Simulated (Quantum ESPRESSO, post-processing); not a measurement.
# KTaO3, cubic perovskite type, strained in the (001) plane: a series in biaxial strain in the plane, part 2 of 2

Aim: how the results for KTaO3, cubic perovskite type, strained in the (001) plane change with biaxial strain in the plane.

Quantum ESPRESSO 7.5; plane-wave DFT, PBE, JTH PAW pseudopotentials.

So far. Step 6 (Variable-cell relaxation, -3 %):  The last row is no step: it is a fresh SCF in the final cell with a new plane-wave basis, -2 meV from the row before. Step 9 (Relaxing cell and ions, 3 %):  The last row is no step: it is a fresh SCF in the final cell with a new plane-wave basis, +2 meV from the row before.

**12. Variable-cell relaxation, 4 %**

m8.relax.in

```
&control
  prefix = 'm8.relax'
  outdir = './out'
  pseudo_dir = './pseudo'
  nstep = 40
  forc_conv_thr = 0.001
  calculation = 'vc-relax'
/
&system
  ibrav = 0
  nat = 5
  ntyp = 3
  ecutwfc = 56
  ecutrho = 448
  occupations = 'fixed'
/
&electrons
  conv_thr = 1e-10
  mixing_beta = 0.6
  electron_maxstep = 120
/
&ions
/
&cell
  cell_dofree = 'z'
  press_conv_thr = 0.3
/
ATOMIC_SPECIES
  K   39.0983  K.GGA_PBE-JTH.UPF
  O   15.9990  O.GGA_PBE-JTH.UPF
  Ta  180.9479  Ta.GGA_PBE-JTH.UPF
CELL_PARAMETERS angstrom
  4.18044867448000 0.00000000000000 0.00000000000000
  0.00000000000000 4.18044867448000 0.00000000000000
  0.00000000000000 0.00000000000000 4.01966218700000
ATOMIC_POSITIONS crystal
  K   0.000000000000 0.000000000000 0.000000000000
  O   0.500000000000 0.500000000000 0.000000000000
  Ta  0.500000000000 0.500000000000 0.500000000000
  O   0.500000000000 0.000000000000 0.500000000000
  O   0.000000000000 0.500000000000 0.500000000000
K_POINTS automatic
  6 6 6 0 0 0
```

Started as:

```sh
> OMP_NUM_THREADS=1 mpirun -n 4 pw.x -nk 4 -in m8.relax.in > m8.relax.out
```

Elapsed: 98 s, on 4 MPI ranks of Intel Xeon Platinum 8559C (Emerald Rapids), shared host; peak memory 0.71 GiB.

The steps of the relaxation:

```tsv
step	energy less that of the first step (eV)	largest force (eV/Å)	volume (Å³)
1	0.0000	0.0000	70.25
2	-0.0135	0.0000	69.63
3	-0.0151	0.0000	69.31
4	-0.0152	0.0000	69.34
5	-0.0127	0.0000	69.34
```

```tsv
conventional cell, symmetrised	before	after	change
a (Å)	4.180	4.180	-0.0 %
b (Å)	4.180	4.180	-0.0 %
c (Å)	4.020	3.967	-1.3 %
volume (Å³/atom)	14.05	13.87	-1.3 %
```

The relaxed structure:

```xyz
5
Lattice="4.1804 0.0000 0.0000 0.0000 4.1804 0.0000 0.0000 0.0000 3.9675" Properties=species:S:1:pos:R:3 pbc="T T T"
K     0.0000    0.0000    0.0000
O     2.0902    2.0902    0.0000
Ta    2.0902    2.0902    1.9837
O     2.0902    0.0000    1.9837
O     0.0000    2.0902    1.9837
```

 The last row is no step: it is a fresh SCF in the final cell with a new plane-wave basis, +2 meV from the row before.

Numbers from this step:

- free energy: -13138.7229 eV
- valence top, on the run's zero: 7.608 eV

**13. Self-consistent run, 4 %**

m8.scf.in

```
&control
  prefix = 'm8.scf'
  outdir = './out'
  pseudo_dir = './pseudo'
  calculation = 'scf'
  tprnfor = .true.
/
&system
  ibrav = 0
  nat = 5
  ntyp = 3
  ecutwfc = 45
  ecutrho = 360
  occupations = 'fixed'
  nbnd = 24
/
&electrons
  conv_thr = 1e-09
  mixing_beta = 0.6
  electron_maxstep = 120
/
ATOMIC_SPECIES
  K   39.0983  K.GGA_PBE-JTH.UPF
  O   15.9990  O.GGA_PBE-JTH.UPF
  Ta  180.9479  Ta.GGA_PBE-JTH.UPF
CELL_PARAMETERS angstrom
  4.18044867400000 0.00000000000000 0.00000000000000
  0.00000000000000 4.18044867400000 0.00000000000000
  0.00000000000000 0.00000000000000 3.96746455200000
ATOMIC_POSITIONS crystal
  K   0.000000000000 0.000000000000 0.000000000000
  O   0.500000000000 0.500000000000 0.000000000000
  Ta  0.500000000000 0.500000000000 0.500000000000
  O   0.500000000000 0.000000000000 0.500000000000
  O   0.000000000000 0.500000000000 0.500000000000
K_POINTS automatic
  6 6 6 0 0 0
```

Started as:

```sh
> OMP_NUM_THREADS=1 mpirun -n 4 pw.x -nk 4 -in m8.scf.in > m8.scf.out
```

Wall time 19 s (4 MPI ranks); peak memory 0.44 GiB; 76 s of CPU time.

Read from the output:

| Quantity | Value |
| --- | --- |
| free energy | -13138.6700 eV |
| valence top, on the run's zero | 7.610 eV |
| conduction bottom, on the run's zero | 9.490 eV |
| gap by band count | 1.880 eV |

**14. Complex bands with pwcond.x, 4 %**

m8.cbs.in

```
&inputcond
  outdir = './out'
  prefixl = 'm8.scf'
  band_file = 'm8.cbs'
  ikind = 0
  ewind = 4.0
  epsproj = 1e-05
  nz1 = 7
  energy0 = 4.5
  denergy = -0.1
/
3
  0.00000000 0.00000000 1.00000000
  0.50000000 0.00000000 1.00000000
  0.50000000 0.50000000 1.00000000
56
```

Started as:

```sh
> OMP_NUM_THREADS=1 mpirun -n 4 pwcond.x -in m8.cbs.in > m8.cbs.out
```

The job ended after 2.3 min (4 MPI ranks; peak memory 0.34 GiB; 9.3 min of CPU time).

K across = (0, 0) in the cell's reciprocal vectors; values within 0.0025 1/Å of each other count once, columns are sorted by size at each energy, a dash where no further value was kept. Im kz of the slowest decaying states against energy, zero at the highest filled level of the SCF mesh:

```tsv
energy (eV)	decay 1 (Å⁻¹)	decay 2 (Å⁻¹)	decay 3 (Å⁻¹)
-1.00	0.113	0.382	0.601
-0.70	0.204	0.232	0.432
-0.50	0.109	0.196	0.34
-0.20	0.175	0.231	0.446
0.00	0.2	0.241	0.492
0.30	0.227	0.246	0.533
0.60	0.241	0.247	0.549
0.80	0.233	0.257	0.557
1.10	0.212	0.269	0.564
1.40	0.179	0.278	0.568
1.60	0.147	0.282	0.569
1.90	0.056	0.287	0.567
2.10	0.282	0.289	0.564
2.40	0.291	0.557	0.571
2.70	0.292	0.546	0.658
2.90	0.291	0.537	0.657
3.20	0.288	0.521	0.653
3.50	0.284	0.5	0.647
3.70	0.28	0.484	0.642
4.00	0.272	0.456	0.632
4.20	0.265	0.434	0.623
4.50	0.253	0.394	0.607
```

**15. The series side by side**

The series in one table, energies over the lowest:

```tsv
biaxial strain in the plane	energy (eV)	gap on the mesh (eV)	peak of the slowest decay at Γ (1/Å)	energy of that peak over the valence top (eV)	peak of the slowest decay at (1/2, 0) (1/Å)	peak of the slowest decay at (1/2, 1/2) (1/Å)
-4 %	0.3609	2.203	0.243	0.9	0.268	-
-3 %	0.1983	2.189	0.243	0.9	0.266	-
-2 %	0.0872	2.172	0.242	0.8	0.265	-
-1 %	0.0227	2.152	0.244	0.8	0.264	-
0 %	0.0000	2.129	0.243	0.8	0.262	-
1 %	0.0151	2.067	0.243	0.7	0.261	-
2 %	0.0639	2.005	0.242	0.7	0.26	-
3 %	0.1433	1.942	0.243	0.6	0.258	0.317
4 %	0.2501	1.88	0.241	0.5	0.257	0.317
```

**16. By hand**

Within ±2 % E = 188.9 eV × ε². With E = V M ε² for equal strain along both axes, M = 188.9/64.95 Å³ × 160.2 = 466 GPa.

**17. What came out**

| Item | Value |
| --- | --- |
| gap on the mesh, at -4 % and at 4 % | 2.20, 1.88 eV |
| peak of the slowest decay at Γ, at -4 % and at 4 % | 0.24, 0.24 1/Å |
| energy of that peak over the valence top, at -4 % and at 4 % | 0.90, 0.50 eV |
| peak of the slowest decay at (1/2, 0), at -4 % and at 4 % | 0.27, 0.26 1/Å |
| biaxial modulus, with c free | 466 GPa |

**Reading.** The series holds 9 members (PBE, JTH PAW). From -4 % to 4 % the gap on the mesh falls from 2.20 to 1.88 eV. From -4 % to 4 % the peak of the slowest decay at Γ stays within 0.003 1/Å. From -4 % to 4 % the energy of that peak over the valence top falls from 0.90 to 0.50 eV. From -4 % to 4 % the peak of the slowest decay at (1/2, 0) falls from 0.27 to 0.26 1/Å. Atoms keep their symmetric sites, so polar or tilted distortions are left out; semilocal gaps and decay constants are too small; no spin-orbit coupling; three points across.

[Logs are printed without paths, hosts, clocks, repeated set-up lines and the standing remarks that a program may print on its own settings, such as how far it seeks lower states.]

[Hosts, paths, dates, database ids (printed as entryN), source tags and the programs' standing remarks are cut or masked in the printed files.]

[Maps of the electrostatic potential energy from the unnamed code leave out the sawtooth potential of an applied field or a dipole correction, so their vacuum need not be flat; planar profiles and work functions include it.]
